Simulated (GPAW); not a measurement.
**CrCl3 monolayer: work function by functional and basis**

The cell holds 8 atoms: 6 Cl and 2 Cr. Cell: a = 6.050 Å, b = 6.050 Å, c = 16.679 Å, α = 90.0°, β = 90.0°, γ = 120.0°. Vacuum lies along c.

```yaml
method: GPAW, PAW setups; slab in vacuum (and 2 further levels or steps)
program: GPAW 26.7.0
settings_of_one_run: mode pw, cutoff 400 eV, PBE, k mesh (6, 6), fermi-dirac smearing, smearing width 0.05 eV, nbands 160, dipole on, probe 4.8 Å, vac 7 Å, collinear spin, starting moments 0 0 0 3 3 0 0 0 μB
cost: 10 runs, 2.2 h in all on 1 thread of Intel Xeon Platinum 8175M at 2.50GHz (Skylake/Cascade Lake), shared host (the runs of this entry)
notes: Work functions of a gapped slab move with the place of the Fermi level in the gap; over the runs without a planted fault the highest filled level on the mesh lies 6.51 (lcao) to 7.23 eV (vdW-DF2) under the upper vacuum level. One magnetic start was tried; another order may lie lower. The layer’s cell and atoms come from the relaxation; spin-orbit coupling and temperature are left out.
work_function_upper_and_lower_face_fermi_level_placed_in_the_gap_by_the_smearing: 5.914 and 5.921 eV
ionisation_energy_from_the_upper_face_highest_filled_level_on_the_mesh: 6.76 eV
electron_affinity_from_the_upper_face_lowest_empty_kohn_sham_level_on_the_mesh: 5.01 eV
dipole_along_the_normal: 0.00153 e Å
```

With plane waves and PBE the ionisation energy from the upper face is 6.76 eV and the Kohn-Sham electron affinity 5.01 eV. The levels nearest the Fermi level on the mesh lie 1.75 eV apart, so the slab is gapped there: the smearing puts the Fermi level inside the gap, and from either face the ionisation energy is the work function plus 0.85 eV. Both are Kohn-Sham levels on the mesh, and semilocal gaps are too small, so the affinity tends to come out too large and the ionisation energy too small.

[Logs are printed without paths, hosts, clocks, repeated set-up lines and the standing remarks that a program may print on its own settings, such as how far it seeks lower states.]

[Hosts, paths, dates, database ids (printed as entryN), source tags and the programs' standing remarks are cut or masked in the printed files.]
